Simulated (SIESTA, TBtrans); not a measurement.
# Transport through 5 atomic layers of GaP(001), P-terminated, between Pt(100) leads (relaxed at zero bias, lead layers held), part 2 of 3

A study of how the conductance of 5 atomic layers of GaP(001), P-terminated, between Pt(100) leads (relaxed at zero bias, lead layers held) changes with the level of theory. The current runs along the third cell vector; the first and last atoms are layers of the leads.

SIESTA 5.4.2 and TBtrans 5.4.2; PBE, numerical atomic orbitals (DZP), PseudoDojo norm-conserving files converted to PSML; other levels are named step by step (the session's first sound run).

So far. Step 2 (Relaxation with the leads held): The path lists 4 of the run's 5 geometries; the energy of the last one is missing from the table. From the first geometry to the last the energy changes by -0.410 eV. Step 3 (One principal layer of the lead): SIESTA lists orbital radii in bohr. The longest on the lead's atoms, 6.39 bohr, is 3.38 Å, so two such orbitals overlap up to 6.77 Å; the nearest atoms of layers two apart are 10.12 Å apart.

**4. The junction at zero bias, case PBE, DZP, periodic**

This step: PBE, numerical atomic orbitals (DZP), PseudoDojo norm-conserving files converted to PSML; periodic run of the junction (SIESTA 5.4.2).

System of this step: 5 atomic layers of GaP(001), P-terminated, between Pt(100) leads as built, then relaxed. The cell holds 31 atoms: 26 Pt, 3 P and 2 Ga. Its edges and angles: a = 3.970 Å, b = 3.970 Å, c = 32.308 Å, α = 90.0°, β = 90.0°, γ = 90.0°. Regions: left electrode layer, 8 atoms (8 Pt); scattering region, 15 atoms (10 Pt, 3 P and 2 Ga); right electrode layer, 8 atoms (8 Pt). The structure's axis is c.

The junction runs as a periodic cell, and its Hamiltonian is saved for the transmission.

Input file DEV.fdf:

```
SystemLabel DEV
NumberOfAtoms 31
NumberOfSpecies 3
%block ChemicalSpeciesLabel
  1 78 Pt
  2 15 P
  3 31 Ga
%endblock ChemicalSpeciesLabel
LatticeConstant 1.0 Ang
%block LatticeVectors
  3.970000 0.000000 0.000000
  0.000000 3.970000 0.000000
  0.000000 0.000000 32.308392
%endblock LatticeVectors
AtomicCoordinatesFormat Ang
%block AtomicCoordinatesAndAtomicSpecies
  0.000000 0.000000 0.992500 1
  1.985000 1.985000 0.992500 1
  1.985000 0.000000 2.977500 1
  0.000000 1.985000 2.977500 1
  0.000000 0.000000 4.962500 1
  1.985000 1.985000 4.962500 1
  1.985000 0.000000 6.947500 1
  0.000000 1.985000 6.947500 1
  -0.000000 0.000000 8.950896 1
  1.985000 1.985000 8.898084 1
  1.985000 0.000000 10.936410 1
  -0.000000 1.985000 11.030363 1
  -0.000000 0.000000 12.351038 2
  1.985000 0.000000 13.824268 3
  1.985000 1.985000 15.161470 2
  0.000000 1.985000 16.498203 3
  -0.000000 0.000000 17.972158 2
  1.985000 -0.000000 19.292230 1
  0.000000 1.985000 19.386283 1
  -0.000000 0.000000 21.376341 1
  1.985000 1.985000 21.431757 1
  1.985000 -0.000000 23.397065 1
  -0.000000 1.985000 23.380190 1
  0.000000 0.000000 25.360892 1
  1.985000 1.985000 25.360892 1
  1.985000 0.000000 27.345892 1
  0.000000 1.985000 27.345892 1
  0.000000 0.000000 29.330892 1
  1.985000 1.985000 29.330892 1
  1.985000 0.000000 31.315892 1
  0.000000 1.985000 31.315892 1
%endblock AtomicCoordinatesAndAtomicSpecies
XC.Functional GGA
XC.Authors PBE
PAO.BasisSize DZP
PAO.EnergyShift 0.01 Ry
PAO.SplitNorm 0.15
Mesh.Cutoff 300 Ry
ElectronicTemperature 300 K
Spin non-polarized
MaxSCFIterations 200
SCF.MustConverge true
SCF.DM.Tolerance 0.0001
SCF.H.Tolerance 0.001 eV
SCF.Mixer.Method Pulay
SCF.Mixer.Weight 0.05
SCF.Mixer.History 10
WriteMullikenPop 1
%block kgrid.MonkhorstPack
  8 0 0 0.0
  0 8 0 0.0
  0 0 2 0.0
%endblock kgrid.MonkhorstPack
%block TS.Elecs
  Left
  Right
%endblock TS.Elecs
%block TS.Elec.Left
  HS ELEC.TSHS
  DM-init bulk
  chemical-potential Left
  semi-inf-direction -A3
  electrode-position 1
  bulk true
  Eta 0.0001 eV
  Out-of-core true
  tbt.Out-of-core false
%endblock TS.Elec.Left
%block TS.Elec.Right
  HS ELEC.TSHS
  DM-init bulk
  chemical-potential Right
  semi-inf-direction +A3
  electrode-position end -1
  bulk true
  Eta 0.0001 eV
  Out-of-core true
  tbt.Out-of-core false
%endblock TS.Elec.Right
%block TS.ChemPots
  Left
  Right
%endblock TS.ChemPots
%block TS.ChemPot.Left
  mu V/2
  contour.eq
    begin
      C-Left
      T-Left
    end
%endblock TS.ChemPot.Left
%block TS.Contour.C-Left
  part circle
  from -120.0 eV + V/2 to -10 kT + V/2
  points 40
  method g-legendre
%endblock TS.Contour.C-Left
%block TS.Contour.T-Left
  part tail
  from prev to inf
  points 10
  method g-fermi
%endblock TS.Contour.T-Left
%block TS.ChemPot.Right
  mu -V/2
  contour.eq
    begin
      C-Right
      T-Right
    end
%endblock TS.ChemPot.Right
%block TS.Contour.C-Right
  part circle
  from -120.0 eV - V/2 to -10 kT - V/2
  points 40
  method g-legendre
%endblock TS.Contour.C-Right
%block TS.Contour.T-Right
  part tail
  from prev to inf
  points 10
  method g-fermi
%endblock TS.Contour.T-Right
TS.Elecs.Neglect.Principal true
TS.Contours.Eq.Pole 2.5 eV
%block TS.Contours.nEq
  neq
%endblock TS.Contours.nEq
%block TS.Contour.nEq.neq
  part line
  from -|V|/2 - 5 kT to |V|/2 + 5 kT
  delta 0.02 eV
  method mid-rule
%endblock TS.Contour.nEq.neq
Diag.ParallelOverK true
SaveElectrostaticPotential true
DM.UseSaveDM true
SolutionMethod diagon
TS.HS.Save true
```

Started as:

```sh
> OMP_NUM_THREADS=1 mpirun -n 4 siesta DEV.fdf > periodic.scf0.out
```

The program printed:

```text
[set-up: chosen lines alone; mixer, timer, moment and ruler lines and repeats of a warning are left out throughout]
                           *  WELCOME TO SIESTA  *
reinit: Reading from file DEV.fdf
reinit: System Label: DEV
Semicore shell(s) with  8 electrons included in the valence for Pt
Semicore shell(s) with 10 electrons included in the valence for Ga
# WARNING: This information might be incomplete!
siesta: System type = bulk
initatomlists: Number of atoms, orbitals, and projectors:     31   569   922
redata: Spin configuration                          = none
redata: Mesh Cutoff                                 =   300.0000 Ry
redata: Max. number of SCF Iter                     =      200
Total number of electrons:   509.000000
siesta: k-grid: Number of k-points = 77
Attempting to read DM from file... Failed...
InitMesh: MESH = 48 x 48 x 360 = 829440
InitMesh: Mesh cutoff (required, used) =   300.000   343.144 Ry
[...]
iscf     Eharris(eV)        E_KS(eV)     FreeEng(eV)     dDmax    Ef(eV) dHmax(eV)
   scf:    1   -93306.505420   -95832.719920   -95832.812182  1.077336  0.253947241.153613
   scf:    2    11512.891043   -64455.690994   -64455.732154 10.145953  0.802294**********
   scf:    3   -95428.840011   -96869.797930   -96869.872904 10.246391 -0.691255 79.039089
   scf:    4   -95788.635307   -96748.883811   -96748.983858  0.493594 -0.644524115.638282
   scf:    5   -95775.551276   -96601.406875   -96601.490567  0.376491 -0.762194145.712323
   scf:    6   -96998.366719   -97045.251083   -97045.349875  0.275233 -0.829756 26.739094
   scf:    7   -96975.766244   -97042.990678   -97043.086483  0.189570 -1.064993 30.311885
   scf:    8   -96304.276511   -96766.652616   -96766.736109  0.389009 -1.777872105.954261
   scf:    9   -96982.553517   -96881.142520   -96881.236512  0.061722 -1.811379 84.507782
   scf:   10   -97080.272845   -97009.079849   -97009.185461  0.219933 -2.269135 58.098249
   scf:   11   -97080.702716   -97088.303496   -97088.408436  0.109268 -2.278588  9.570739
   scf:   12   -97084.790982   -97088.607937   -97088.716746  0.041245 -2.287698  9.118364
   scf:   13   -97089.022835   -97088.989541   -97089.098858  0.021916 -2.325112  9.337161
   scf:   14   -97091.079081   -97091.071010   -97091.179227  0.017297 -2.333577  1.142832
   scf:   15   -97090.871776   -97091.024357   -97091.132649  0.005220 -2.344139  2.143377
   scf:   16   -97091.129487   -97091.135172   -97091.243896  0.004083 -2.349364  0.745353
   scf:   17   -97091.141392   -97091.145830   -97091.255007  0.007216 -2.371849  0.667872
   scf:   18   -97091.155935   -97091.159515   -97091.268687  0.003135 -2.377459  0.274060
   scf:   19   -97091.164785   -97091.164145   -97091.273469  0.001986 -2.375042  0.179814
   scf:   20   -97091.160512   -97091.164611   -97091.273992  0.002136 -2.375655  0.324677
   scf:   21   -97091.166736   -97091.167167   -97091.276779  0.001499 -2.376969  0.077373
   scf:   22   -97091.167652   -97091.167509   -97091.277243  0.000922 -2.379117  0.058615
   scf:   23   -97091.167163   -97091.167444   -97091.277217  0.000453 -2.380843  0.075221
   scf:   24   -97091.167457   -97091.167525   -97091.277379  0.000423 -2.382319  0.029113
   scf:   25   -97091.167495   -97091.167525   -97091.277430  0.000645 -2.384769  0.016311
   scf:   26   -97091.167467   -97091.167501   -97091.277431  0.000209 -2.385670  0.018839
   scf:   27   -97091.167512   -97091.167509   -97091.277445  0.000106 -2.386002  0.011206
   scf:   28   -97091.167524   -97091.167518   -97091.277457  0.000141 -2.386094  0.012894
   scf:   29   -97091.167521   -97091.167522   -97091.277475  0.000331 -2.386415  0.006916
   scf:   30   -97091.167513   -97091.167518   -97091.277481  0.000167 -2.386624  0.005183
   scf:   31   -97091.167498   -97091.167509   -97091.277485  0.000192 -2.386953  0.003773
   scf:   32   -97091.167490   -97091.167500   -97091.277489  0.000092 -2.387174  0.003475
   scf:   33   -97091.167494   -97091.167497   -97091.277489  0.000026 -2.387256  0.002497
   scf:   34   -97091.167490   -97091.167494   -97091.277490  0.000032 -2.387338  0.002311
   scf:   35   -97091.167494   -97091.167494   -97091.277490  0.000007 -2.387330  0.002256
   scf:   36   -97091.167492   -97091.167493   -97091.277490  0.000009 -2.387368  0.001875
   scf:   37   -97091.167491   -97091.167492   -97091.277490  0.000045 -2.387486  0.001098
   scf:   38   -97091.167491   -97091.167491   -97091.277490  0.000012 -2.387524  0.000406
SCF Convergence by DM+H criterion
max |DM_out - DM_in|         :     0.0000115587
max |H_out - H_in|      (eV) :     0.0004055190
SCF cycle converged after 38 iterations
[...]
siesta: E_KS(eV) =           -97091.1675
[...]
Max    0.297897    constrained
[...]
siesta: Final energy (eV):
siesta:  Band Struct. =  -15884.653761
siesta:       Kinetic =   29961.021795
siesta:       Hartree =   72743.105290
siesta:         Edftu =       0.000000
siesta:       Eso     =       0.000000
siesta:    Ext. field =       0.000000
siesta:         Exch. =  -17014.213988
siesta:         Corr. =   -1098.517119
siesta:     Bulk bias =       0.000000
siesta:   Exch.-corr. =  -18112.731108
siesta:  Ion-electron = -178367.088612
siesta:       Ion-ion =   -3315.474857
siesta:       Ekinion =       0.000000
siesta: D3 dispersion =       0.000000
siesta:         Total =  -97091.167491
siesta:         Fermi =      -2.387524
siesta: Atomic forces (eV/Ang):
siesta:      1    0.000000   -0.000000    0.075606
siesta:      2   -0.000000   -0.000000   -0.032904
siesta:      3   -0.000000    0.000000   -0.021541
siesta:      4   -0.000000    0.000000    0.061343
siesta:      5   -0.000000   -0.000000   -0.167098
siesta:      6   -0.000000    0.000000    0.146290
siesta:      7   -0.000000   -0.000000   -0.050079
siesta:      8    0.000000    0.000000   -0.297897
siesta:      9   -0.000000    0.000000    0.092806
siesta:     10   -0.000000    0.000000    0.045716
siesta:     11   -0.000000   -0.000000    0.003149
siesta:     12   -0.000000   -0.000000    0.126929
siesta:     13   -0.000000   -0.000000    0.069488
siesta:     14   -0.000000   -0.000000   -0.069499
siesta:     15   -0.000000    0.000000   -0.001175
siesta:     16    0.000000   -0.000000    0.074990
siesta:     17    0.000000    0.000000   -0.068745
siesta:     18   -0.000000    0.000000   -0.088845
siesta:     19   -0.000000   -0.000000    0.042053
siesta:     20    0.000000   -0.000000   -0.068239
siesta:     21   -0.000000    0.000000   -0.030052
siesta:     22    0.000000   -0.000000    0.037125
siesta:     23   -0.000000   -0.000000   -0.017509
siesta:     24   -0.000000    0.000000    0.269832
siesta:     25    0.000000   -0.000000   -0.038549
siesta:     26   -0.000000    0.000000   -0.072410
siesta:     27    0.000000   -0.000000    0.021917
siesta:     28    0.000000   -0.000000   -0.070291
siesta:     29   -0.000000   -0.000000    0.038734
siesta:     30   -0.000000    0.000000    0.029321
siesta:     31   -0.000000   -0.000000   -0.018231
siesta: ----------------------------------------
siesta:    Tot   -0.000000    0.000000    0.022236
[...]
WARNING: BASIS_ENTHALPY and BASIS_HARRIS_ENTHALPY files are deprecated. They will be removed in future releases.
[...]
Mulliken Atomic Populations:
Atom #   charge [q] valence [e]  Species
     1    -0.000703   18.000703  Pt
     2     0.000123   17.999877  Pt
     3     0.000682   17.999318  Pt
     4    -0.000468   18.000468  Pt
     5     0.002856   17.997144  Pt
     6    -0.003143   18.003143  Pt
     7    -0.005830   18.005830  Pt
     8    -0.004766   18.004766  Pt
     9    -0.036007   18.036007  Pt
    10    -0.033801   18.033801  Pt
    11     0.146229   17.853771  Pt
    12     0.063985   17.936015  Pt
    13     0.053149    4.946851  P
    14    -0.345641   13.345641  Ga
    15     0.327545    4.672455  P
    16    -0.345418   13.345418  Ga
    17     0.052595    4.947405  P
    18     0.062871   17.937129  Pt
    19     0.145442   17.854558  Pt
    20    -0.034046   18.034046  Pt
    21    -0.031267   18.031267  Pt
    22    -0.005603   18.005603  Pt
    23    -0.006358   18.006358  Pt
    24     0.001408   17.998592  Pt
    25    -0.004339   18.004339  Pt
    26     0.000137   17.999863  Pt
    27     0.001469   17.998531  Pt
    28    -0.000498   18.000498  Pt
    29     0.000348   17.999652  Pt
    30    -0.000441   18.000441  Pt
    31    -0.000510   18.000510  Pt
--------------------
 Total    -0.000000
[...]
Job completed
Job completed
```

Wall time 16 min (4 MPI ranks of Intel Xeon Platinum 8259CL at 2.50GHz (Skylake/Cascade Lake), shared host); peak memory 1.5 GiB.

Numbers from this step:

- free energy: -97091.2775 eV
- Fermi energy: -2.388 eV
- orbitals: 569
- lead step: 0.006354 eV

This run is periodic; the leads' self-energies come in only at the next step. Counted from each run's Fermi level, the end layer's on-site energies lie 0.0064 eV from those of the bulk electrode, a small step on average.

**5. Transmission at zero bias, case PBE, DZP, periodic**

This step: PBE, numerical atomic orbitals (DZP), PseudoDojo norm-conserving files converted to PSML; Hamiltonian of the periodic cell between leads' self-energies (TBtrans 5.4.2).

T(E) comes from the Green function of the saved Hamiltonian with both leads attached, energy by energy.

Input file TBT.fdf:

```
TS.Voltage 0 eV
TBT.HS DEV.TSHS
%block TBT.k
  14 0 0 0.0
  0 14 0 0.0
  0 0 1 0.0
%endblock TBT.k
%block TBT.Contour.line
  from -1.02 eV to 1.02 eV
  delta 0.04 eV
  method mid-rule
%endblock TBT.Contour.line
TBT.T.Bulk true
TBT.DOS.Gf true
TBT.T.Eig 0
TBT.Elecs.Eta 0.0001 eV
%include DEV.fdf
```

Started as:

```sh
> OMP_NUM_THREADS=1 mpirun -n 4 tbtrans TBT.fdf > periodic.tbt0.out
```

The program printed:

```text
[set-up: chosen lines alone; mixer, timer, moment and ruler lines and repeats of a warning are left out throughout]
                           *  WELCOME TO TBtrans  *
reinit: Reading from file TBT.fdf
reinit: System Label: DEV
tbt: Number of transport k-points = 100
tbt: Electronic temperature (reference)             =  300.0000 K
tbt: No applied bias
tbt:           >> Electrodes <<
tbt: >> Left
tbt:   Chemical shift                               =    0.000000 eV
tbt:   Electronic temperature                       =  300.000000 K
tbt:   Electrode self-energy imaginary Eta          =  0.1000E-03 eV
tbt: >> Right
tbt:   Chemical shift                               =    0.000000 eV
tbt:   Electronic temperature                       =  300.000000 K
tbt:   Electrode self-energy imaginary Eta          =  0.1000E-03 eV
ts:              >> TBtrans contour <<
 Left principal cell is perfect!
 Right principal cell is perfect!
Region (15): [A]-device
  [ 9 -- 23 ]
  [ 1 -- 8 ]
  [ 9 -- 14 ]
  [ 24 -- 31 ]
  [ 17 -- 23 ]
Region (3): [TRI] device region
tbt: [memory] sum of electrode and sparse: 12.850 MB
tbt: Estimated file size of DEV.TBT.nc: 11.138 MB
[...]
Currents (ensure entire Fermi function window):
Left -> Right, V [V] / I [A]:  0.00000     V /  0.00000     A
Left -> Right, V [V] / P [W]:  0.00000     V /  0.00000     W
```

It took 12 min on 4 MPI ranks; peak memory 0.27 GiB.

Numbers from this step:

| Property | Result |
| --- | --- |
| transmission at the Fermi level | 0.5336 |
| open channels of the lead | 4.118 |
| conductance | 0.5092 G₀ |
| conductance per area | 2.50e14 S/m² |

One spin. Transmission against energy, zero at the Fermi level:

| energy (eV) | transmission |
| --- | --- |
| -1.000 | 0.245 |
| -0.920 | 0.275 |
| -0.880 | 0.266 |
| -0.800 | 0.291 |
| -0.760 | 0.310 |
| -0.720 | 0.295 |
| -0.640 | 0.306 |
| -0.600 | 0.356 |
| -0.520 | 0.360 |
| -0.440 | 0.355 |
| -0.360 | 0.431 |
| -0.320 | 0.477 |
| -0.240 | 0.452 |
| -0.160 | 0.501 |
| -0.120 | 0.515 |
| -0.040 | 0.468 |
| 0.000 | 0.534 |
| 0.040 | 0.521 |
| 0.120 | 0.474 |
| 0.160 | 0.471 |
| 0.240 | 0.436 |
| 0.320 | 0.443 |
| 0.360 | 0.418 |
| 0.440 | 0.389 |
| 0.520 | 0.337 |
| 0.600 | 0.354 |
| 0.640 | 0.350 |
| 0.720 | 0.376 |
| 0.760 | 0.399 |
| 0.800 | 0.392 |
| 0.880 | 0.377 |
| 0.920 | 0.359 |
| 1.000 | 0.354 |

At the mean Fermi level; k in fractions of b1, b2. Transmission by k, the first 40 of 100 rows:

| k1 | k2 | weight | t |
| --- | --- | --- | --- |
| -0.4286 | 0 | 0.0102 | 0.2684 |
| -0.3571 | 0 | 0.0102 | 0.3331 |
| -0.2857 | 0 | 0.0102 | 0.5517 |
| -0.2143 | 0 | 0.0102 | 0.8175 |
| -0.1429 | 0 | 0.0102 | 0.9876 |
| -0.07143 | 0 | 0.0102 | 0.9601 |
| 0 | 0 | 0.005102 | 1.245 |
| 0.5 | 0 | 0.005102 | 0.267 |
| -0.4286 | 0.07143 | 0.0102 | 0.5417 |
| -0.3571 | 0.07143 | 0.0102 | 0.7629 |
| -0.2857 | 0.07143 | 0.0102 | 0.9936 |
| -0.2143 | 0.07143 | 0.0102 | 0.7508 |
| -0.1429 | 0.07143 | 0.0102 | 0.6171 |
| -0.07143 | 0.07143 | 0.0102 | 0.9913 |
| 0 | 0.07143 | 0.0102 | 0.953 |
| 0.07143 | 0.07143 | 0.0102 | 0.9913 |
| 0.1429 | 0.07143 | 0.0102 | 0.6171 |
| 0.2143 | 0.07143 | 0.0102 | 0.7508 |
| 0.2857 | 0.07143 | 0.0102 | 0.9936 |
| 0.3571 | 0.07143 | 0.0102 | 0.7629 |
| 0.4286 | 0.07143 | 0.0102 | 0.5417 |
| 0.5 | 0.07143 | 0.0102 | 0.463 |
| -0.4286 | 0.1429 | 0.0102 | 0.2939 |
| -0.3571 | 0.1429 | 0.0102 | 0.4459 |
| -0.2857 | 0.1429 | 0.0102 | 0.7975 |
| -0.2143 | 0.1429 | 0.0102 | 0.7325 |
| -0.1429 | 0.1429 | 0.0102 | 0.2964 |
| -0.07143 | 0.1429 | 0.0102 | 0.9298 |
| 0 | 0.1429 | 0.0102 | 0.975 |
| 0.07143 | 0.1429 | 0.0102 | 0.9298 |
| 0.1429 | 0.1429 | 0.0102 | 0.2964 |
| 0.2143 | 0.1429 | 0.0102 | 0.7325 |
| 0.2857 | 0.1429 | 0.0102 | 0.7975 |
| 0.3571 | 0.1429 | 0.0102 | 0.4459 |
| 0.4286 | 0.1429 | 0.0102 | 0.2939 |
| 0.5 | 0.1429 | 0.0102 | 0.2472 |
| -0.4286 | 0.2143 | 0.0102 | 0.04403 |
| -0.3571 | 0.2143 | 0.0102 | 0.2601 |
| -0.2857 | 0.2143 | 0.0102 | 0.8642 |
| -0.2143 | 0.2143 | 0.0102 | 0.945 |

Mulliken DOS an atom, one spin over height of the atomic layer and energy from the Fermi level.

Values in states/eV, 22 rows by 10 columns, each cell a mean:
```
0.16 0.16 0.15 0.10 0.10 0.10 0.15 0.16 0.15 0.13
0.21 0.23 0.24 0.13 0.13 0.13 0.23 0.23 0.19 0.16
0.19 0.19 0.16 0.10 0.11 0.10 0.16 0.19 0.18 0.17
0.22 0.19 0.16 0.09 0.10 0.09 0.16 0.19 0.20 0.21
0.23 0.20 0.16 0.09 0.10 0.09 0.17 0.21 0.22 0.18
0.23 0.22 0.17 0.10 0.11 0.10 0.17 0.22 0.21 0.16
0.85 0.29 0.24 0.17 0.12 0.16 0.23 0.28 0.30 0.31
0.40 0.31 0.22 0.14 0.12 0.13 0.22 0.32 0.39 0.40
0.53 0.32 0.20 0.13 0.11 0.13 0.20 0.32 0.53 0.57
0.68 0.37 0.19 0.12 0.11 0.12 0.17 0.34 0.60 0.88
0.84 0.43 0.16 0.14 0.11 0.13 0.16 0.40 0.69 0.96
0.87 0.42 0.15 0.14 0.11 0.14 0.15 0.44 0.81 1.17
0.96 0.54 0.16 0.15 0.13 0.15 0.16 0.51 0.88 1.26
0.96 0.49 0.15 0.14 0.12 0.14 0.15 0.48 0.86 1.18
0.97 0.54 0.15 0.15 0.12 0.15 0.15 0.53 0.86 0.97
0.89 0.50 0.14 0.14 0.11 0.14 0.14 0.49 0.80 0.79
0.88 0.44 0.14 0.13 0.10 0.13 0.14 0.46 0.83 0.78
0.94 0.50 0.13 0.11 0.08 0.11 0.13 0.48 0.87 0.78
0.82 0.42 0.12 0.10 0.07 0.10 0.12 0.41 0.77 0.57
0.80 0.42 0.12 0.10 0.07 0.10 0.12 0.43 0.77 0.52
0.78 0.43 0.13 0.09 0.07 0.09 0.13 0.46 0.80 0.57
0.84 0.50 0.15 0.10 0.07 0.09 0.15 0.49 0.82 0.62
```
Columns: height of the atomic layer (Å) from 8.92 to 23.4 (not evenly spaced); rows upwards: energy from the Fermi level (eV) from -1 to 1.

One spin. Table of open channels of the lead by energy, zero at the Fermi level:

energy (eV), open channels of the lead and a bar from the least value:
```
   -1.000       3.94 #####################
   -0.920       3.94 #####################
   -0.880       3.98 #####################
   -0.800       3.92 #####################
   -0.720       4.00 #####################
   -0.640       4.12 ######################
   -0.600       4.26 ########################
   -0.520       4.26 ########################
   -0.440       4.26 ########################
   -0.360       4.38 #########################
   -0.320       4.53 ##########################
   -0.240       4.79 ############################
   -0.160       4.99 ##############################
   -0.120       4.89 #############################
   -0.040       4.44 #########################
    0.000       4.12 ######################
    0.040       3.74 ###################
    0.120       3.07 #############
    0.160       2.80 ###########
    0.240       2.45 ########
    0.320       2.37 #######
    0.360       1.88 ###
    0.440       1.87 ###
    0.520       1.58 
    0.600       1.62 
    0.640       1.70 #
    0.720       1.78 ##
    0.800       1.70 #
    0.880       1.70 #
    0.920       1.70 #
    1.000       1.70 #
```

One spin; device region. Density of states, device against energy, zero at the Fermi level; read off at these points:

| energy (eV) | density of states, device (states/eV) |
| --- | --- |
| -1.000 | 7.34 |
| -0.920 | 7.14 |
| -0.880 | 6.34 |
| -0.800 | 6.47 |
| -0.720 | 6.32 |
| -0.640 | 7.31 |
| -0.600 | 8.11 |
| -0.520 | 7.68 |
| -0.440 | 7.27 |
| -0.360 | 7.95 |
| -0.320 | 8.55 |
| -0.240 | 8.52 |
| -0.160 | 9.50 |
| -0.120 | 8.66 |
| -0.040 | 7.84 |
| 0.000 | 7.35 |
| 0.040 | 7.93 |
| 0.120 | 6.90 |
| 0.160 | 6.03 |
| 0.240 | 5.14 |
| 0.320 | 4.61 |
| 0.360 | 4.26 |
| 0.440 | 6.32 |
| 0.520 | 2.68 |
| 0.600 | 2.82 |
| 0.640 | 2.53 |
| 0.720 | 2.71 |
| 0.800 | 2.31 |
| 0.880 | 3.94 |
| 0.920 | 2.09 |
| 1.000 | 2.11 |

The conductance is 0.509 G0. By hand: With G0 = 2e²/h = 77.48 µS, G = 0.509 × 77.48 µS = 39.5 µS, a resistance of 25.3 kΩ a cell. Per area that is a resistance of 0.00399 Ω µm², or 3.50 fΩ m² once the contact resistance of the lead's 4.101 channels (thermal mean) is taken off.

(Continued in part 3 of 3.)

[Logs are printed without paths, hosts, clocks, repeated set-up lines and the standing remarks that a program may print on its own settings, such as how far it seeks lower states.]

[Hosts, paths, dates, database ids (printed as entryN), source tags and the programs' standing remarks are cut or masked in the printed files.]

[The hand estimate by Mott's formula is printed only where it lies within 25 % of the full integral.]
